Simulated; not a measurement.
**Ti2NO2 MXene monolayer in a perpendicular field**

Aim: how the Ti2NO2 MXene monolayer screens a field along its normal, and what the field does to its bands. A positive field points along +c.

Program: an electronic-structure code. Level of theory: plane-wave DFT, PBE-D4, built-in PAW, in the first sound run; inputs show where later runs differ. Results are calculated unless marked as measured.

## (1) The starting structure

The cell holds 5 atoms: 2 O, 2 Ti and 1 N. Cell: a = 3.029 Å, b = 3.029 Å, c = 40.416 Å, α = 90.0°, β = 90.0°, γ = 120.0°. Vacuum lies along c.

## (2) Relaxation

The starting cell is a guess, so the in-plane lattice and the atoms are relaxed first, with the slab cut off from its images along the normal.

input.yaml

```yaml
crystal:
  lattice:
    - [3.02874, 0.0, 0.0]
    - [-1.51437, 2.6229657815, 0.0]
    - [0.0, 0.0, 40.4158413354]
  atoms:
    - { symbol: O, position: [0.3333333333, 0.6666666667, 0.4416585035] }
    - { symbol: Ti, position: [0.6666666667, 0.3333333333, 0.4704308986], spin: 1.0 }
    - { symbol: "N", position: [0.0, 0.0, 0.5] }
    - { symbol: Ti, position: [0.3333333333, 0.6666666667, 0.5295691014], spin: 1.0 }
    - { symbol: O, position: [0.6666666667, 0.3333333333, 0.5583414965] }
  periodic: [true, true, false]
magnetization:
  spin_polarized: true
kpoints:
  mp_grid: { grid: [12, 12, 1] }
hamiltonian:
  xc: pbe
  dispersion: d4
scf:
  occupations: { method: fermi_dirac, width: 0.05 }
  convergence: { dr2_threshold: 1.0e-09 }
relax:
  f_tol: 0.004
  max_steps: 90
  cell: {}
output:
  write_potential: true
  write_density: true
  volumetric_format: npy
```

On the command line:

```
$ dft run input.yaml --threads 4 --pin off --max-ram 6144MiB --backend cpu --events-out ev --progress --plain --runs-dir out
```

Numbers of over 12 decimals in the logs are rounded to 6 here.

What it wrote:

```text
Warning: relax.cell: scf.convergence.dr2_threshold = 1e-9 eV is looser than the 2.3088717565e-10 eV advised for a relaxation that steers and ends on the stress (1e-10 eV for each atom of the cell: 5, times the square of relax.cell.stress_2d_tol = 0.05 N/m over 14.7 Å (the atoms' height at the walk's start and 5 Å past either face), 3.398e-2 GPa, over a crystal's default 0.05). What an SCF threshold leaves in a stress goes as its square root, and in the free energy as the threshold itself, and one threshold admits the most on a small cell: [figures from the program's tests cut] Set scf.convergence.dr2_threshold to 2.3088717565e-10 eV or tighter. [rest of the remark cut]
Engine: dft, x86_64-unknown-linux-gnu
Pseudopotentials: kind: paw
Pseudopotential: O, paw, valence charge 6, recommended cutoff 420 eV (normal), O.paw
Pseudopotential: Ti, paw, valence charge 12, recommended cutoff 420 eV (normal), Ti.paw
Pseudopotential: N, paw, valence charge 5, recommended cutoff 420 eV (normal), N.paw
Functional definition: PBE
  parameter kappa = 0.804
  parameter beta = 0.066725
  exchange = pbe_x(kappa = kappa, mu = beta*pi^2/3)
  correlation = pbe_c(beta = beta)
Crystal: 5 atoms, lattice volume = 321.075 Å³
Basis set: ecut = 420 eV, 6207 PW (Γ), exchange–correlation on 48×48×576 points (8 copies of the dense FFT grid, shifted against one another)
Bands: 27, of which v1, the nominal top of the filled ones, is band 21 counted from 1 (20 counted from 0)
Symmetry: 12 space group operations
Space group: P-3m1 (ITA 164), of the structure as read, at distance tolerance 6.8e-5 Å
Magnetic group: BNS 164.85 (UNI 1315), of the structure as read, at distance tolerance 6.8e-5 Å
k-points: 19 of 144
Non-local potential: O, projectors of the file, l = 0: 2, l = 1: 2, l = 2: 1
Non-local potential: Ti, projectors of the file, l = 0: 3, l = 1: 2, l = 2: 3, l = 3: 1
Non-local potential: N, projectors of the file, l = 0: 2, l = 1: 2, l = 2: 1
PAW form: soft (Blöchl's): semilocal exchange-correlation on the pseudo side does not see the compensation charge
PAW one-centre angular grid: O, 110 points (default); XC on 64 Gauss nodes
PAW one-centre angular grid: Ti, 590 points (default); XC on 64 Gauss nodes
PAW one-centre angular grid: N, 110 points (default); XC on 64 Gauss nodes
Initial density: superposition of atomic densities (neutral atoms: chi_scale 0, normalization atom)
Starting moments: Σ|m| = 2 μB on 2 of 5 sites
Initial wavefunctions: pseudopotential atomic-orbital guess
Functional: x = pbe(κ = 0.804, μ = 0.219515), c = pbe(β = 0.066725)
SCF iter   1: F=—  HF=-6531.017619 eV  |F-HF|=—  |Δ(HF+E_count)|=         —  Δρ=4.73e-2 (↑4.73e-2 ↓3.67e-2)  dr2=2.55e1  dr2_m=4.85e-1  M=0.646 μB ∫|m|=0.825 μB  β_m=0.30  ethr=3.10e-3  ⟨swp⟩=13.7  Hψ=7073  notcnv=0
Mixer restart at iter 1: flushing history
preconditioner: auto → LDOS  [metal: Δε(μ)=0.009 eV  Ē_g=10.889 eV  σ=0.050 eV  W_gap=0.04  n_scr=24 (ndim 8)  ℏωp=10.4 eV  f_vac=0.800  D(μ)=1.71/eV (n_scr^D=12)]
spin=Collinear: LDOS preconditioning applied to the charge; magnetization (m = ρ↑ − ρ↓) channel mixes plain (no charge-response kernel on spin).
SCF iter   2: F=—  HF=-6526.398223 eV  |F-HF|=—  |Δ(HF+E_count)|=    4.62e0  Δρ=2.40e-2 (↑2.40e-2 ↓1.62e-2)  dr2=6.02e0  dr2_m=2.28e-1  M=0.590 μB ∫|m|=0.805 μB  β_m=0.42  ethr=3.10e-3  ⟨swp⟩=5.6  Hψ=3384  notcnv=0  defer=37
SCF iter   3: F=—  HF=-6525.174087 eV  |F-HF|=—  |Δ(HF+E_count)|=    1.22e0  Δρ=6.82e-3 (↑6.82e-3 ↓6.72e-3)  dr2=1.32e-1  dr2_m=5.22e-2  M=0.468 μB ∫|m|=0.667 μB  β_m=0.52  ethr=3.10e-3  ⟨swp⟩=4.9  Hψ=3002  notcnv=0  defer=36
SCF iter   4: F=—  HF=-6525.331067 eV  |F-HF|=—  |Δ(HF+E_count)|=         —  Δρ=5.89e-3 (↑5.89e-3 ↓4.32e-3)  dr2=3.62e-2  dr2_m=6.72e-2  M=0.151 μB ∫|m|=0.267 μB  β_m=0.52  ethr=3.23e-4  ⟨swp⟩=4.9  Hψ=2592  notcnv=0  defer=25
SCF iter   5: F=—  HF=-6525.324651 eV  |F-HF|=—  |Δ(HF+E_count)|=   6.42e-3  Δρ=2.62e-3 (↑2.62e-3 ↓2.40e-3)  dr2=3.56e-3  dr2_m=1.77e-2  M=0.101 μB ∫|m|=0.179 μB  β_m=0.76  ethr=8.83e-5  ⟨swp⟩=3.2  Hψ=2061  notcnv=0  defer=25
SCF iter   6: F=—  HF=-6525.326705 eV  |F-HF|=—  |Δ(HF+E_count)|=   2.05e-3  Δρ=8.56e-4 (↑3.13e-4 ↓8.56e-4)  dr2=2.41e-3  dr2_m=7.34e-4  M=0.029 μB ∫|m|=0.054 μB  β_m=0.75  ethr=8.67e-6  ⟨swp⟩=3.3  Hψ=2616  notcnv=0  defer=25
SCF iter   7: F=—  HF=-6525.326503 eV  |F-HF|=—  |Δ(HF+E_count)|=   2.03e-4  Δρ=1.86e-4 (↑1.86e-4 ↓1.70e-4)  dr2=6.03e-5  dr2_m=7.95e-5  M=0.010 μB ∫|m|=0.019 μB  β_m=0.86  ethr=5.87e-6  ⟨swp⟩=3.7  Hψ=2467  notcnv=0  defer=25
SCF iter   8: F=—  HF=-6525.326581 eV  |F-HF|=—  |Δ(HF+E_count)|=   7.87e-5  Δρ=3.90e-5 (↑3.55e-5 ↓3.90e-5)  dr2=5.94e-6  dr2_m=1.33e-6  M=0.001 μB ∫|m|=0.002 μB  β_m=0.83  ethr=1.47e-7  ⟨swp⟩=4.1  Hψ=2711  notcnv=0  defer=25
SCF iter   9: F=—  HF=-6525.326589 eV  |F-HF|=—  |Δ(HF+E_count)|=   7.49e-6  Δρ=1.24e-5 (↑1.24e-5 ↓8.49e-6)  dr2=8.97e-7  dr2_m=1.51e-7  M=-0.000 μB ∫|m|=0.000 μB  β_m=0.89  ethr=1.45e-8  ⟨swp⟩=3.5  Hψ=2337  notcnv=0  defer=25
SCF iter  10: F=—  HF=-6525.326590 eV  |F-HF|=—  |Δ(HF+E_count)|=   1.32e-6  Δρ=4.30e-6 (↑2.92e-6 ↓4.30e-6)  dr2=4.37e-8  dr2_m=2.50e-8  M=0.000 μB ∫|m|=0.000 μB  β_m=0.86  ethr=2.19e-9  ⟨swp⟩=3.4  Hψ=2124  notcnv=0  defer=25
SCF iter  11: F=—  HF=-6525.326590 eV  |F-HF|=—  |Δ(HF+E_count)|=   9.48e-8  Δρ=1.32e-6 (↑9.65e-7 ↓1.32e-6)  dr2=6.16e-9  dr2_m=2.87e-9  M=0.000 μB ∫|m|=0.000 μB  β_m=0.85  ethr=1.07e-10  ⟨swp⟩=3.2  Hψ=2250  notcnv=0  defer=25
SCF iter  12: F=—  HF=-6525.326590 eV  |F-HF|=—  |Δ(HF+E_count)|=   1.08e-8  Δρ=4.90e-7 (↑4.90e-7 ↓4.83e-7)  dr2=8.01e-10  dr2_m=5.00e-10  M=0.000 μB ∫|m|=0.000 μB  β_m=0.88  ethr=1.50e-11  ⟨swp⟩=3.5  Hψ=2293  notcnv=0  defer=25
SCF iter  13: F=—  HF=-6525.326590 eV  |F-HF|=—  |Δ(HF+E_count)|=   1.03e-9  Δρ=1.52e-7 (↑1.40e-7 ↓1.52e-7)  dr2=7.19e-11  dr2_m=4.13e-11  M=0.000 μB ∫|m|=0.000 μB  β_m=0.83  ethr=1.95e-12  ⟨swp⟩=3.3  Hψ=2297  notcnv=0  defer=25
SCF iter  14: F=-6525.326590 eV  HF=-6525.326590 eV  |F-HF|=1.36e-11  |Δ(HF+E_count)|=  2.26e-10  Δρ=3.97e-8 (↑3.97e-8 ↓3.28e-8)  dr2=2.75e-12  dr2_m=3.30e-12  M=0.000 μB ∫|m|=0.000 μB  ethr=1.00e-12  ⟨swp⟩=7.9  Hψ=7049  notcnv=0
WARN: the starting moments were not kept: the SCF closed with an absolute magnetisation of 3.3e-6 μB, where they sum to 2 μB in size (2 sites). That is at most 0.1 of that sum. Measured as dr2_m measures the in/out step, that magnetisation stands 2.3e-12 eV from none, at or under the dr2_threshold of 1.0e-9 eV: it is no larger than a step whose dr2_m would equal this threshold. The system may hold no moment; this SCF [...]
[...]
relax step   6: F+E_penalty+E_count = -6526.21274188 eV  Δ(F+E_penalty+E_count) = -1.340e-4 eV  max|allowed force component| = 6.534e-4 eV/Å  Δτ_max = 0.0009 Å  P = -0.010 N/m  Ω = 311.440 Å³  energy of the carried Pulay correction = +6.464e-3 eV  fix = [c, alpha, beta]  reactions: c -0.000 N/m  (7 SCF iters, accepted)
[...]
relax step   7: F+E_penalty+E_count = -6526.20765416 eV  Δ(F+E_penalty+E_count) = +5.088e-3 eV  max|allowed force component| = 6.020e-4 eV/Å  Δτ_max = 0.0000 Å  P = -0.169 N/m  Ω = 311.440 Å³  fix = [c, alpha, beta]  reactions: c -0.000 N/m  stress off target by 1.69e-1 N/m on what of the cell is left free  SCF on the basis re-selected at this cell (its energy is not comparable with the rows above)  (6 SCF iters)
[...]
relax step   8: F+E_penalty+E_count = -6526.20785733 eV  Δ(F+E_penalty+E_count) = -2.032e-4 eV  max|allowed force component| = 1.377e-3 eV/Å  Δτ_max = 0.0009 Å  P = -0.031 N/m  Ω = 311.184 Å³  energy of the carried Pulay correction = +1.654e-4 eV  fix = [c, alpha, beta]  reactions: c -0.000 N/m  (7 SCF iters, accepted)
iter 1 solved again at ethr=2.48e-7 eV; its pass at ethr=3.10e-3 eV (dr2=1.02e-4 eV) is discarded
SCF iter   1: F=—  HF=-6526.207586 eV  |F-HF|=—  |Δ(HF+E_count)|=         —  Δρ=1.43e-6 (↑1.43e-6 ↓1.40e-6)  dr2=7.50e-9  dr2_m=1.17e-11  M=0.000 μB ∫|m|=0.000 μB  β_m=0.65  ethr=2.48e-7  ⟨swp⟩=7.1  Hψ=12464  notcnv=0
eigensolver tolerance schedule: the retry pair's looser diagonalisation over-reported the residual by 13576.93 of it (diagonalisation noise at an unbounded share of the residual, at the tolerance the schedule requests for it); recorded, not acted on — ethr = c·dr2/N_el stays at c = 1.0e-1
preconditioner: auto → LDOS  [metal: Δε(μ)=0.041 eV  Ē_g=9.433 eV  σ=0.050 eV  W_gap=0.20  n_scr=22 (ndim 8)  ℏωp=10.5 eV  f_vac=0.817  D(μ)=3.07/eV (n_scr^D=16)]
spin=Collinear: LDOS preconditioning applied to the charge; magnetization (m = ρ↑ − ρ↓) channel mixes plain (no charge-response kernel on spin).
SCF iter   2: F=—  HF=-6526.207698 eV  |F-HF|=—  |Δ(HF+E_count)|=   1.12e-4  Δρ=8.07e-7 (↑7.72e-7 ↓8.07e-7)  dr2=5.00e-9  dr2_m=4.93e-12  M=0.000 μB ∫|m|=0.000 μB  β_m=0.41  ethr=1.83e-11  ⟨swp⟩=6.4  Hψ=4240  notcnv=0
SCF iter   3: F=—  HF=-6526.207698 eV  |F-HF|=—  |Δ(HF+E_count)|=   1.78e-9  Δρ=4.88e-7 (↑4.68e-7 ↓4.88e-7)  dr2=9.33e-10  dr2_m=5.89e-12  M=0.000 μB ∫|m|=0.000 μB  β_m=0.71  ethr=1.22e-11  ⟨swp⟩=2.5  Hψ=1468  notcnv=0
SCF iter   4: F=-6526.207698 eV  HF=-6526.207698 eV  |F-HF|=8.75e-10  |Δ(HF+E_count)|=  3.05e-10  Δρ=1.49e-7 (↑1.49e-7 ↓1.41e-7)  dr2=2.08e-10  dr2_m=5.20e-13  M=0.000 μB ∫|m|=0.000 μB  ethr=2.28e-12  ⟨swp⟩=13.0  Hψ=8937  notcnv=0
the starting moments were not kept: the SCF closed with an absolute magnetisation of 4.1e-6 μB, where they sum to 2 μB in size (2 sites). That is at most 0.1 of that sum. Measured as dr2_m measures the in/out step, that magnetisation stands 3.5e-12 eV from none, at or under the dr2_threshold of 1.0e-9 eV: it is no larger than a step whose dr2_m would equal this threshold.
SCF 9 converged in 4 iterations: F = -6526.207698 eV  dr2 = 2.08e-10
relax step   9: F+E_penalty+E_count = -6526.20769814 eV  Δ(F+E_penalty+E_count) = +1.592e-4 eV  max|allowed force component| = 1.381e-3 eV/Å  Δτ_max = 0.0000 Å  P = -0.033 N/m  Ω = 311.184 Å³  fix = [c, alpha, beta]  reactions: c -0.000 N/m  stress off target by 3.35e-2 N/m on what of the cell is left free  SCF on the basis re-selected at this cell (its energy is not comparable with the rows above)  (4 SCF iters)
basis re-selected at this cell: Δ(F+E_penalty+E_count) = +1.592e-4 eV, ΔP = -0.002 N/m vs the last step (what re-selecting the basis moved, of the pressure what is left beyond the Pulay correction that the steps carried, after the strain that the cell walked since its last selection, with what the two solves' SCF thresholds leave and, on support functions, any second-order correction that the steps lacked; it is no m [...]
WARN: The output density's exchange-correlation potential varies sharply where the density is thin. Do not read a vacuum level from v_tot or v_xc, or from such a field of the output density. On a cell that repeats whose density bears no net charge and no dipole along the vacuum's axis use v_es (v_loc + v_h of the components); under efield.dipole_correction with no amplitude use v_es + v_field, which holds any externa [...]
SCF converged after 4 iterations
Magnetization: 0.0000 μB (20.5000 up, 20.5000 down)
Absolute magnetization: 0.0000 μB (∫|ρ↑−ρ↓|, with the PAW one-centre terms)
Spin contamination: 0.0000 ħ² per cell (⟨S²⟩ above its minimum at these occupations)
Per-site moments (μB) at R_I (Å): [(6.771736564181383e-8, 0.809666), (1.1450162857731653e-6, 0.809666), (-2.8142906584889546e-7, 0.879942), (1.1450162857834849e-6, 0.809666), (6.7717365602833e-8, 0.809666)]
Free energy (F): -6526.207698 eV
Harris-Foulkes:  -6526.207698 eV  (|F-HF|=8.75e-10)
Internal energy: -6526.182140 eV  (E = F + TS)
E sigma→0 (E₀):  -6526.194919 eV
Entropy (-TS):   -0.025558 eV (-5.112 meV/atom)
Fermi energy:    -5.727992 eV
--- Per-component energies (eV) ---
  E_band       = -1075.829556
  E_kinetic    = 1029.630520
  E_local      = -165623.725909  (includes V_loc(G=0)·N_el)
  E_nonlocal   = 150.416683
  E_hartree    = 82153.938086
  E_xc         = -406.006371
  E_vxc        = -513.208537  (∫ρ·V_xc dr)
  E_paw        = -2535.143631  (= ΣΔE_a)
  E_vpaw       = -426.824715  (= ΣTr[D̂ρ^β])
  E_aug_tail   = 0.005282  (compensation charges beyond the density's cutoff)
  E_ewald      = 78705.649688
  E_disp       = -0.946489  (pairwise vdW)
  E_smearing   = -0.025558  (= −TS)
  E_closure    = -0.000000  (closes the sum)
  Σ components = -6526.207698   (vs F -6526.207698, Δ=0.00e0)
--- Forces (eV/Å), atoms counted from 1 ---
  atom   1  O      0.00000000    -0.00000000     0.00138081
  atom   2  Ti     0.00000000    -0.00000000    -0.00000564
  atom   3  N      0.00000000     0.00000000     0.00000000
  atom   4  Ti     0.00000000     0.00000000     0.00000564
  atom   5  O      0.00000000     0.00000000    -0.00138081
  max |Σ_I F_I| component: 3.70e-17 eV/Å
--- 2D stress c σ (N/m, compression-positive) ---
       -0.033493      -0.000000      -0.000000
       -0.000000      -0.033493      -0.000000
       -0.000000      -0.000000      -0.000000
  P = ½ c Tr σ = -0.0335 N/m
--- Band table (eV; the first three rows and the last of 38) ---
  k-point 0 ↑: bands = [... 17 lower, -8.5303, -8.0145, -8.0145, -5.7069, -5.7069, -4.9426, -4.7547, -4.7547, ... 2 higher]
  k-point 1 ↑: bands = [... 17 lower, -8.5401, -8.3490, -8.2572, -5.6162, -5.4497, -5.1015, -4.7378, -4.4735, ... 2 higher]
  k-point 2 ↑: bands = [... 17 lower, -9.5690, -8.7175, -8.2516, -5.7665, -5.0594, -4.8673, -4.5409, -4.1879, ... 2 higher]
  k-point 18 ↓: bands = [... 17 lower, -10.1565, -9.5413, -9.5413, -5.1488, -4.7386, -4.7386, -3.9262, -3.7797, ... 2 higher]
  the weakly bound empty levels are not read free of the cell's end (no_gap_told)
--- Relaxed structure (7 steps of the walk, 7 accepted, 2 SCFs on fresh bases) ---
  F+E_penalty+E_count = -6526.20769814 eV   max|allowed force component| = 1.381e-3 eV/Å   (the final SCF, on the basis selected at the relaxed cell)
  cell:  # Å, volume = 311.1844 Å³
    - [2.981726, 0, 0]
    - [-1.490863, 2.582251, 0]
    - [0, 0, 40.4158413354]
  atoms:
    - { symbol: O, position: [0.333333, 0.666667, 0.445500] }
    - { symbol: Ti, position: [0.666667, 0.333333, 0.468831] }
    - { symbol: N, position: [0, 0, 0.500000] }
    - { symbol: Ti, position: [0.333333, 0.666667, 0.531169] }
    - { symbol: O, position: [0.666667, 0.333333, 0.554500] }
```

Run time: 55 s. Hardware: 4 threads of Intel Xeon Platinum 8488C (Sapphire Rapids), shared host; peak memory 0.93 GiB.

Relaxation path:

```csv
step,energy less that of the first step (eV),largest force component (eV/Å),volume (Å³)
1,0.0000,3.7812,321.07
2,-0.8402,0.7685,316.68
3,-0.8812,0.3524,309.00
4,-0.8855,0.0369,311.87
5,-0.8860,0.0400,311.53
6,-0.8862,0.0007,311.44
7*,-0.8811,0.0006,311.44
8,-0.8813,0.0014,311.18
9*,-0.8811,0.0014,311.18
```

Relaxation steps marked * repeat the geometry before them on a plane-wave basis chosen anew for their cell, so energy and pressure can jump there.

Forces are held to the 12 operations that the run works with; a distortion that breaks them can't arise in this run.

```csv
cell as run,before,after,change
a (Å),3.029,2.982,-1.6 %
b (Å),3.029,2.982,-1.6 %
```

The atoms that moved most (Å, along periodic axes as changes of fractional coordinates times the final cell, across vacuum about the mean position):

```csv
atom,dx,dy,dz,length
O1,0.000,0.000,0.155,0.155
O5,0.000,0.000,-0.155,0.155
Ti4,0.000,0.000,0.065,0.065
Ti2,0.000,0.000,-0.065,0.065
```

Final coordinates:

```xyz
5
Lattice="2.9817 0.0000 0.0000 -1.4909 2.5823 0.0000 0.0000 0.0000 40.4158" Properties=species:S:1:pos:R:3
O     0.0000    1.7215   18.0052
Ti    1.4909    0.8608   18.9482
N     0.0000    0.0000   20.2079
Ti    0.0000    1.7215   21.4677
O     1.4909    0.8608   22.4106
```

Numbers from this step:

- energy at zero smearing: -6526.1949 eV

The lattice constant a goes from 3.029 to 2.982 Å.

(Part 1 of 3 ends here.)

[Logs are printed without paths, hosts, clocks, repeated set-up lines and the standing remarks that a program may print on its own settings, such as how far it seeks lower states.]

[Hosts, paths, dates, database ids (printed as entryN), source tags and the programs' standing remarks are cut or masked in the printed files.]

[Maps of the electrostatic potential energy from the program leave out the sawtooth potential of an applied field or a dipole correction, so their vacuum need not be flat; planar profiles and work functions include it.]
